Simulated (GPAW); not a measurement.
Entries from a set of simulations; values are calculated unless marked as measured.

```
! title: Core-hole calculation of the P K edge in B vacancy in BP monolayer
! method: X-ray absorption from dipole matrix elements to empty bands, plane-wave PAW PBE (and 2 further levels or steps)
! program: GPAW 26.7.0
! settings of one run: absorber element P, edge K, core hole XCH, cutoff 400 eV, 3×3×1 k-mesh, smearing width 0.1 eV, collinear spin, charge keyword -1 e, hole distance 8.493 Å, k mesh spectrum 4×4×1, empty bands 182, core width tabulated 0.53 eV, starting moments on P, summing to 0.9 μB
! cost: 4 runs, 25 min in all on 4 MPI ranks of Arm Neoverse V1, shared host (the runs of this entry)
! notes: The first peak sits at the Fermi energy, where the partly filled level is cut, so its height is uncertain.
! absorber and edge: P K, atom 13 of the ground-state input (counted from 1)
! surroundings: 3 B at 1.88 Å (trigonal planar)
! highest intensity below 16 eV: 4.1 eV above the zero, height 1.51
! photon energy of the zero (spin-polarised hole, raw): 2138.8 eV (uncertain by a few eV)
CELL_PARAMETERS angstrom
-8.02500 2.77994 0.00000
1.60500 -8.33982 0.00000
0.00000 0.00000 10.40000
ATOMIC_POSITIONS crystal
B 0.42015 0.13572 0.48490
B 0.86117 0.28557 0.50388
B 0.27859 0.42500 0.51015
B 0.71534 0.57382 0.50439
B 0.14728 0.72525 0.48534
B 0.57947 0.85492 0.50024
P 0.77274 0.81480 0.54073
P 0.17872 0.95414 0.43826
P 0.61670 0.09322 0.50052
P 0.04413 0.23195 0.54695
P 0.47363 0.37949 0.50004
P 0.90756 0.52498 0.48981
P 0.33438 0.66860 0.49778
```

[Logs are printed without paths, hosts, clocks, repeated set-up lines and the standing remarks that a program may print on its own settings, such as how far it seeks lower states.]

[Hosts, paths, dates, database ids (printed as entryN), source tags and the programs' standing remarks are cut or masked in the printed files.]

[Lists of maxima count a maximum above −3 eV only where it reaches 4 % of the highest in the window and stands out from its surroundings by 2 % of it (1.5 % where it reaches 55 %); shoulders and weaker maxima are passed over, and of the rest the first, up to two pre-edge ones and the few strongest are named.]
